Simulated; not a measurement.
# N on Na(100): change of the work function, part 2 of 3

How does N on the bridge site change the work function of Na(100) as the layer fills?

Plane-wave DFT, PBEsol, built-in PAW (the session's first sound run).

So far, work function, upper face (eV): step 2 (the clean slab) 2.60; step 3 (46 atoms, coverage 0.111 ML, cell 3x3) 2.60; step 4 (21 atoms, coverage 0.25 ML, cell 2x2) 2.54.

## 5. Adsorbate added, k-mesh 4×4×1, coverage 0.5 ML

System of this step: Na10N (N/Na(100)). The cell holds 22 atoms: 20 Na and 2 N. Cell: a = 8.460 Å, b = 8.460 Å, c = 27.151 Å, α = 90.0°, β = 90.0°, γ = 90.0°. Vacuum lies along c.

File input.yaml:

```yaml
crystal:
  lattice:
    - [8.46, 0.0, 0.0]
    - [0.0, 8.46, 0.0]
    - [0.0, 0.0, 27.1513898024]
  atoms:
    - { symbol: Na, position: [0.0, 0.0, 0.3314747446] }
    - { symbol: Na, position: [0.25, 0.25, 0.4093713096] }
    - { symbol: Na, position: [0.0, 0.0, 0.4818313153] }
    - { symbol: Na, position: [0.25, 0.25, 0.5546642111] }
    - { symbol: Na, position: [0.0, 0.0, 0.6291376799] }
    - { symbol: Na, position: [0.0, 0.5, 0.3314747446] }
    - { symbol: Na, position: [0.25, 0.75, 0.4093713096] }
    - { symbol: Na, position: [0.0, 0.5, 0.4818313153] }
    - { symbol: Na, position: [0.25, 0.75, 0.5546642111] }
    - { symbol: Na, position: [0.0, 0.5, 0.6291376799] }
    - { symbol: Na, position: [0.5, 0.0, 0.3314747446] }
    - { symbol: Na, position: [0.75, 0.25, 0.4093713096] }
    - { symbol: Na, position: [0.5, 0.0, 0.4818313153] }
    - { symbol: Na, position: [0.75, 0.25, 0.5546642111] }
    - { symbol: Na, position: [0.5, 0.0, 0.6291376799] }
    - { symbol: Na, position: [0.5, 0.5, 0.3314747446] }
    - { symbol: Na, position: [0.75, 0.75, 0.4093713096] }
    - { symbol: Na, position: [0.5, 0.5, 0.4818313153] }
    - { symbol: Na, position: [0.75, 0.75, 0.5546642111] }
    - { symbol: Na, position: [0.5, 0.5, 0.6291376799] }
    - { symbol: "N", position: [0.25, 0.0, 0.6685252554] }
    - { symbol: "N", position: [0.75, 0.5, 0.6685252554] }
kpoints:
  mp_grid: { grid: [4, 4, 1] }
hamiltonian:
  xc: pbesol
scf:
  occupations: { method: fermi_dirac, width: 0.1 }
  convergence: { dr2_threshold: 1.0e-08 }
efield:
  axis: 3
  dipole_correction: true
  ramp_position: 0.97
  ramp_width: 0.06
relax:
  f_tol: 0.02
  max_steps: 60
  constraints: [{ sites: [0, 1, 5, 6, 10, 11, 15, 16] }]
output:
  bader: true
  dos: { projected: true, e_range: [-8, 4] }
  write_potential: true
  write_density: true
  volumetric_format: npy
```

The run is started by

```console
$ dft run input.yaml --threads 8 --pin off --max-ram 12288MiB --backend cpu --events-out ev --progress --plain --runs-dir out
```

Elapsed: 6.4 min, on 8 threads of Arm Neoverse V2, shared host; peak memory 7.8 GiB; 46 min of CPU time.

Relaxation path:

| step | energy less that of the first step (eV) | largest force component (eV/Å) |
| --- | --- | --- |
| 1 | 0.0000 | 1.4272 |
| 2 | -0.6834 | 1.2325 |
| 3 | -1.3058 | 1.1366 |
| 4 | -1.9573 | 1.1893 |
| 5 | -2.6655 | 1.2572 |
| 6 | -3.3937 | 1.1987 |
| 7 | -4.0246 | 0.8627 |
| 8 | -4.3058 | 0.1393 |
| 9 | -4.4730 | 0.1494 |
| 10 | -4.5825 | 0.1348 |
| 11 | -4.7145 | 0.1819 |
| 12 | -4.8869 | 0.2409 |
| 13 | -5.1885 | 0.3184 |
| 14 | -5.6242 | 0.3302 |
| 15 | -5.9715 | 0.1536 |
| 16 | -6.0319 | 0.1195 |
| 17 | -6.0504 | 0.0286 |
| 18 | -6.0530 | 0.0273 |
| 19 | -6.0554 | 0.0089 |

The run keeps the 8 symmetry operations that it works with, so distortions that break them were not tested.

The atoms that moved most (Å):

| atom | dx | dy | dz | length |
| --- | --- | --- | --- | --- |
| N22 | 0.000 | 0.000 | -3.078 | 3.078 |
| N21 | 0.000 | 0.000 | -3.078 | 3.078 |
| Na20 | 0.447 | 0.000 | -0.401 | 0.601 |
| Na5 | 0.447 | 0.000 | -0.401 | 0.601 |
| Na10 | -0.447 | 0.000 | -0.401 | 0.601 |
| Na15 | -0.447 | 0.000 | -0.401 | 0.601 |
| Na13 | -0.439 | 0.000 | 0.302 | 0.532 |
| Na8 | -0.439 | 0.000 | 0.302 | 0.532 |

The relaxed structure:

```xyz
22
Lattice="8.4600 0.0000 0.0000 0.0000 8.4600 0.0000 0.0000 0.0000 27.1514" Properties=species:S:1:pos:R:3
Na    0.0000    0.0000    9.0000
Na    2.1150    2.1150   11.1150
Na    0.4386    0.0000   13.3842
Na    2.1150    2.3071   15.0120
Na    0.4467    0.0000   16.6806
Na    0.0000    4.2300    9.0000
Na    2.1150    6.3450   11.1150
Na   -0.4386    4.2300   13.3842
Na    2.1150    6.1529   15.0120
Na   -0.4467    4.2300   16.6806
Na    4.2300    0.0000    9.0000
Na    6.3450    2.1150   11.1150
Na    3.7914    0.0000   13.3842
Na    6.3450    1.9229   15.0120
Na    3.7833    0.0000   16.6806
Na    4.2300    4.2300    9.0000
Na    6.3450    6.3450   11.1150
Na    4.6686    4.2300   13.3842
Na    6.3450    6.5371   15.0120
Na    4.6767    4.2300   16.6806
N     2.1150    0.0000   15.0735
N     6.3450    4.2300   15.0735
```

The relaxation took 19 steps and lowered the energy by 6.1 eV; the largest force on the free atoms ends at 0.0089 eV/Å.

The covered face has 2.52 eV, -0.08 eV against the clean one; the bare back face has moved by +0.12 eV, a measure of how thin the slab is. The added atoms end 1.6 Å under the highest substrate atom on average, so this is no overlayer any more.

## 6. Adsorbate added, k-mesh 7×7×1, coverage 1 ML

System of this step: Na5N (N/Na(100)). The cell holds 6 atoms: 5 Na and 1 N. Its edges and angles: a = 4.230 Å, b = 4.230 Å, c = 27.151 Å, α = 90.0°, β = 90.0°, γ = 90.0°. Vacuum lies along c.

input.yaml, the sections that differ from step 5:

```yaml
crystal:
  lattice:
    - [4.23, 0.0, 0.0]
    - [0.0, 4.23, 0.0]
    - [0.0, 0.0, 27.1513898024]
  atoms:
    - { symbol: Na, position: [0.0, 0.0, 0.3314747446] }
    - { symbol: Na, position: [0.5, 0.5, 0.4093713096] }
    - { symbol: Na, position: [0.0, 0.0, 0.4818313153] }
    - { symbol: Na, position: [0.5, 0.5, 0.5546642111] }
    - { symbol: Na, position: [0.0, 0.0, 0.6291376799] }
    - { symbol: "N", position: [0.5, 0.0, 0.6685252554] }
kpoints:
  mp_grid: { grid: [7, 7, 1] }
relax:
  f_tol: 0.02
  max_steps: 60
  constraints: [{ sites: [0, 1] }]
output:
  bader: true
  write_potential: true
  write_density: true
  volumetric_format: npy
# hamiltonian, scf, efield: as in step 5
```

Run time: 64 s. Hardware: 8 threads; peak memory 1 GiB; 7.9 min of CPU time.

Step by step (22 of 30):

| step | energy less that of the first step (eV) | largest force component (eV/Å) |
| --- | --- | --- |
| 1 | 0.0000 | 1.2936 |
| 2 | -0.3522 | 1.2102 |
| 4 | -1.0791 | 1.3685 |
| 5 | -1.4983 | 1.4995 |
| 7 | -2.2800 | 1.0862 |
| 8 | -2.5057 | 0.5327 |
| 9 | -2.6460 | 0.3958 |
| 11 | -2.9171 | 0.4975 |
| 12 | -3.0659 | 0.4826 |
| 13 | -3.2139 | 0.3626 |
| 15 | -3.3310 | 0.0484 |
| 16 | -3.3525 | 0.0564 |
| 18 | -3.3795 | 0.0964 |
| 19 | -3.3923 | 0.0606 |
| 20 | -3.3995 | 0.0837 |
| 22 | -3.4296 | 0.1638 |
| 23 | -3.4560 | 0.1654 |
| 24 | -3.4779 | 0.1139 |
| 26 | -3.5015 | 0.0391 |
| 27 | -3.5019 | 0.0428 |
| 29 | -3.5025 | 0.0442 |
| 30 | -3.5028 | 0.0012 |

Forces are held to the 4 operations that the run works with; a distortion that breaks them can't arise in this run.

The atoms that moved most (Å):

| atom | dx | dy | dz | length |
| --- | --- | --- | --- | --- |
| N6 | 0.000 | 0.000 | -4.641 | 4.641 |
| Na5 | 0.000 | 0.000 | -2.052 | 2.052 |
| Na4 | 0.000 | 0.000 | -0.850 | 0.850 |
| Na3 | 0.000 | 0.000 | -0.694 | 0.694 |

Running mean over 2.115 Å of the planar mean; the ramp of the sawtooth is left out. Table of electron's electrostatic potential energy less the Fermi level by z:

z (Å), electron's electrostatic potential energy less the Fermi level (eV) and a bar from the least value:
```
      3.5       2.58 ##############################
      4.0       2.58 ##############################
      4.5       2.57 ##############################
      5.0       2.57 ##############################
      5.5       2.55 ##############################
      6.0       2.51 ##############################
      6.5       2.41 #############################
      7.0       2.18 ############################
      7.5       1.67 ##########################
      8.0       0.45 ####################
      8.5      -0.55 ###############
      9.0      -0.84 #############
      9.5      -0.91 #############
     10.0      -0.99 ############
     10.5      -1.17 ############
     11.0      -1.62 #########
     11.5      -2.40 ######
     12.0      -2.22 ######
     12.5      -1.70 #########
     13.0      -2.05 #######
     13.5      -2.36 ######
     14.0      -3.07 ##
     14.5      -3.53 
     15.0      -2.78 ####
     15.5      -1.54 ##########
     16.0      -0.10 #################
     16.5       1.29 ########################
     17.0       1.94 ###########################
     17.5       2.22 ############################
     18.0       2.36 #############################
     18.5       2.42 #############################
     19.0       2.45 #############################
     19.5       2.47 #############################
     20.0       2.47 #############################
     20.5       2.47 #############################
     21.0       2.47 #############################
     21.5       2.47 #############################
     22.0       2.47 #############################
     22.5       2.47 #############################
     23.0       2.47 #############################
     23.5       2.47 #############################
     24.0       2.47 #############################
```

The relaxation took 30 steps and lowered the energy by 3.5 eV; the largest force on the free atoms ends at 0.0012 eV/Å.

The covered face has 2.47 eV, -0.13 eV against the clean one; the bare back face has moved by -0.02 eV, a measure of how thin the slab is. The added atoms end 1.5 Å under the highest substrate atom on average, so this is no overlayer any more.

## 7. Work function against coverage

This step: plane-wave DFT, PBEsol, built-in PAW; work function against coverage.

The runs are now put side by side.

This step gave:

- work function of the clean face: 2.604 eV
- largest change of the work function: -0.1301 eV

Work function of the covered face against coverage:

| coverage (adsorbates/nm²) | work function of the covered face (eV) |
| --- | --- |
| 0.00 | 2.60 |
| 0.62 | 2.60 |
| 1.40 | 2.54 |
| 2.79 | 2.52 |
| 5.59 | 2.47 |

The dipole per adsorbate comes from the change of the cell's dipole. Coverage, by row:

| coverage (1/nm²) | coverage (ML) | work function (eV) | change (eV) | dipole per adsorbate, positive end outwards (debye) | mean height of the added atoms over the highest substrate atom (Å) |
| --- | --- | --- | --- | --- | --- |
| 0.6209 | 0.1111 | 2.597 | -0.007636 | 0.183 | -1.974 |
| 1.397 | 0.25 | 2.542 | -0.06213 | 0.169 | -2.058 |
| 2.794 | 0.5 | 2.52 | -0.08454 | 0.199 | -1.607 |
| 5.589 | 1 | 2.474 | -0.1301 | 0.052 | -1.519 |

## 8. The slab at 0.25 ML, atoms frozen

This step: plane-wave DFT, PBEsol, built-in PAW.

System of this step: Na20N (N/Na(100)). The cell holds 21 atoms: 20 Na and 1 N. Its edges and angles: a = 8.460 Å, b = 8.460 Å, c = 27.151 Å, α = 90.0°, β = 90.0°, γ = 90.0°. Vacuum lies along c.

To see where the charge goes, the covered slab, the bare substrate and the adsorbate layer are each run at the same frozen positions and on the same grid.

File input.yaml:

```yaml
crystal:
  lattice:
    - [8.46, 0.0, 0.0]
    - [0.0, 8.46, 0.0]
    - [0.0, 0.0, 27.1513898024]
  atoms:
    - { symbol: Na, position: [0.0, 0.0, 0.3314747446] }
    - { symbol: Na, position: [0.25, 0.25, 0.4093713096] }
    - { symbol: Na, position: [0.0506397345, 0.0, 0.4971339614] }
    - { symbol: Na, position: [0.25, 0.2728353249, 0.5573223394] }
    - { symbol: Na, position: [0.0463109326, 0.0, 0.6162113066] }
    - { symbol: Na, position: [0.0, 0.5, 0.3314747446] }
    - { symbol: Na, position: [0.25, 0.75, 0.4093713096] }
    - { symbol: Na, position: [-0.0034830856, 0.5, 0.4785559267] }
    - { symbol: Na, position: [0.25, 0.7271646751, 0.5573223394] }
    - { symbol: Na, position: [-0.0158126692, 0.5, 0.63471597] }
    - { symbol: Na, position: [0.5, 0.0, 0.3314747446] }
    - { symbol: Na, position: [0.75, 0.25, 0.4093713096] }
    - { symbol: Na, position: [0.4493602655, 0.0, 0.4971339614] }
    - { symbol: Na, position: [0.75, 0.2529402575, 0.5533623519] }
    - { symbol: Na, position: [0.4536890674, 0.0, 0.6162113066] }
    - { symbol: Na, position: [0.5, 0.5, 0.3314747446] }
    - { symbol: Na, position: [0.75, 0.75, 0.4093713096] }
    - { symbol: Na, position: [0.5034830856, 0.5, 0.4785559267] }
    - { symbol: Na, position: [0.75, 0.7470597425, 0.5533623519] }
    - { symbol: Na, position: [0.5158126692, 0.5, 0.63471597] }
    - { symbol: "N", position: [0.25, 0.0, 0.5589128249] }
kpoints:
  mp_grid: { grid: [4, 4, 1] }
hamiltonian:
  xc: pbesol
scf:
  occupations: { method: fermi_dirac, width: 0.1 }
  convergence: { dr2_threshold: 1.0e-08 }
efield:
  axis: 3
  dipole_correction: true
  ramp_position: 0.97
  ramp_width: 0.06
output:
  write_potential: true
  write_density: true
  volumetric_format: npy
```

It took 29 s on 8 threads; peak memory 6.6 GiB.

Numbers from this step:

```yaml
energy_at_zero_smearing: -29892.7061 eV
work_function_upper_face: 2.542 eV
work_function_lower_face: 2.628 eV
dipole_along_the_normal: 0.03373 e·Å
step_between_the_vacuum_levels: -0.08527 eV
```

The work function of the upper face is 2.54 eV.

## 9. The substrate of the 0.25 ML cell alone

System of this step: N/Na(100), substrate alone, atoms held. The cell holds 20 atoms: 20 Na. Its edges and angles: a = 8.460 Å, b = 8.460 Å, c = 27.151 Å, α = 90.0°, β = 90.0°, γ = 90.0°. Vacuum lies along c.

The second part, atoms unmoved.

Changes to input.yaml since step 8:

```diff
@@ -26,3 +26,2 @@
     - { symbol: Na, position: [0.5158126692, 0.5, 0.63471597] }
-    - { symbol: "N", position: [0.25, 0.0, 0.5589128249] }
 kpoints:
```

The job ended after 28 s (8 threads; peak memory 6.3 GiB; 3.3 min of CPU time).

Numbers from this step:

```yaml
energy_at_zero_smearing: -29514.7484 eV
work_function_upper_face: 2.615 eV
dipole_along_the_normal: -0.003859 e·Å
```

The work function of the upper face is 2.61 eV.

## 10. The adsorbate layer of the 0.25 ML cell alone

System of this step: N/Na(100), adsorbate layer alone, atoms held. The cell holds 1 atom: 1 N. Its edges and angles: a = 8.460 Å, b = 8.460 Å, c = 27.151 Å, α = 90.0°, β = 90.0°, γ = 90.0°. Vacuum lies along c.

The third part; a free layer of atoms may carry a moment, so spin is on.

input.yaml, the sections that differ from step 9:

```yaml
crystal:
  lattice:
    - [8.46, 0.0, 0.0]
    - [0.0, 8.46, 0.0]
    - [0.0, 0.0, 27.1513898024]
  atoms:
    - { symbol: "N", position: [0.25, 0.0, 0.5589128249], spin: 1.0 }
magnetization:
  spin_polarized: true
# kpoints, hamiltonian, scf, efield, output: as in step 9
```

Wall time 4 s (8 threads); peak memory 2 GiB.

Numbers from this step:

| Quantity | Value |
| --- | --- |
| total moment | 3.000 μB |
| site moments | 3.000 μB |
| gap on the k-mesh | 4.252 eV |
| dipole along the normal | -4.11e-7 e·Å |
| ionisation energy, upper face | 8.254 eV |
| electron affinity, upper face | 4.003 eV |

Site moment by atom:

| atom | site moment (μB) |
| --- | --- |
| N1 | 3.00 |

The free layer carries a moment of 3.0 μB a cell.

## 11. Where the charge went at 0.25 ML

This step: plane-wave DFT, PBEsol, built-in PAW; density difference on adsorption.

The densities of the parts are taken from that of the whole and averaged over planes; the first moment of what is left gives the step in the potential.

Numbers from this step:

* largest charge moved: 0.002429 e/Å²
* potential step from the moved charge: -0.09487 eV

Planar mean, whole system less its parts. The electron density difference by z:

| z (Å) | electron density difference (e/Å³) |
| --- | --- |
| 3 | 2.9e-7 |
| 4 | 1.6e-6 |
| 5 | 7.6e-6 |
| 6 | 3.0e-5 |
| 7 | 6.5e-5 |
| 8 | -1.4e-5 |
| 9 | -1.9e-4 |
| 10 | -1.1e-4 |
| 11 | 3.5e-4 |
| 12 | -1.4e-4 |
| 13 | -0.00150 |
| 14 | -7.6e-4 |
| 15 | 0.00316 |
| 16 | 0.00115 |
| 17 | -0.00146 |
| 18 | -8.0e-4 |
| 19 | -1.1e-5 |
| 20 | 4.7e-5 |
| 21 | 1.5e-5 |
| 22 | 3.4e-6 |
| 23 | 6.8e-7 |
| 24 | 1.3e-7 |

Planar mean, whole system less its parts. The electrons moved below z by z:

| z (Å) | electrons moved below z (e/Å²) |
| --- | --- |
| 3 | 1.9e-7 |
| 4 | 1.1e-6 |
| 5 | 5.4e-6 |
| 6 | 2.4e-5 |
| 7 | 7.6e-5 |
| 8 | 1.1e-4 |
| 9 | -6.8e-6 |
| 10 | -2.0e-4 |
| 11 | -4.6e-5 |
| 12 | 1.8e-4 |
| 13 | -8.6e-4 |
| 14 | -0.00237 |
| 15 | -1.3e-4 |
| 16 | 0.00239 |
| 17 | 0.00135 |
| 18 | 1.8e-4 |
| 19 | -8.3e-5 |
| 20 | -3.6e-5 |
| 21 | -9.0e-6 |
| 22 | -1.9e-6 |
| 23 | -3.2e-7 |
| 24 | -3.1e-8 |

[end of part 2 of 3]

[Logs are printed without paths, hosts, clocks, repeated set-up lines and the standing remarks that a program may print on its own settings, such as how far it seeks lower states.]

[Hosts, paths, dates, database ids (printed as entryN), source tags and the programs' standing remarks are cut or masked in the printed files.]

[Maps of the electrostatic potential energy from the program leave out the sawtooth potential of an applied field or a dipole correction, so their vacuum need not be flat; planar profiles and work functions include it.]
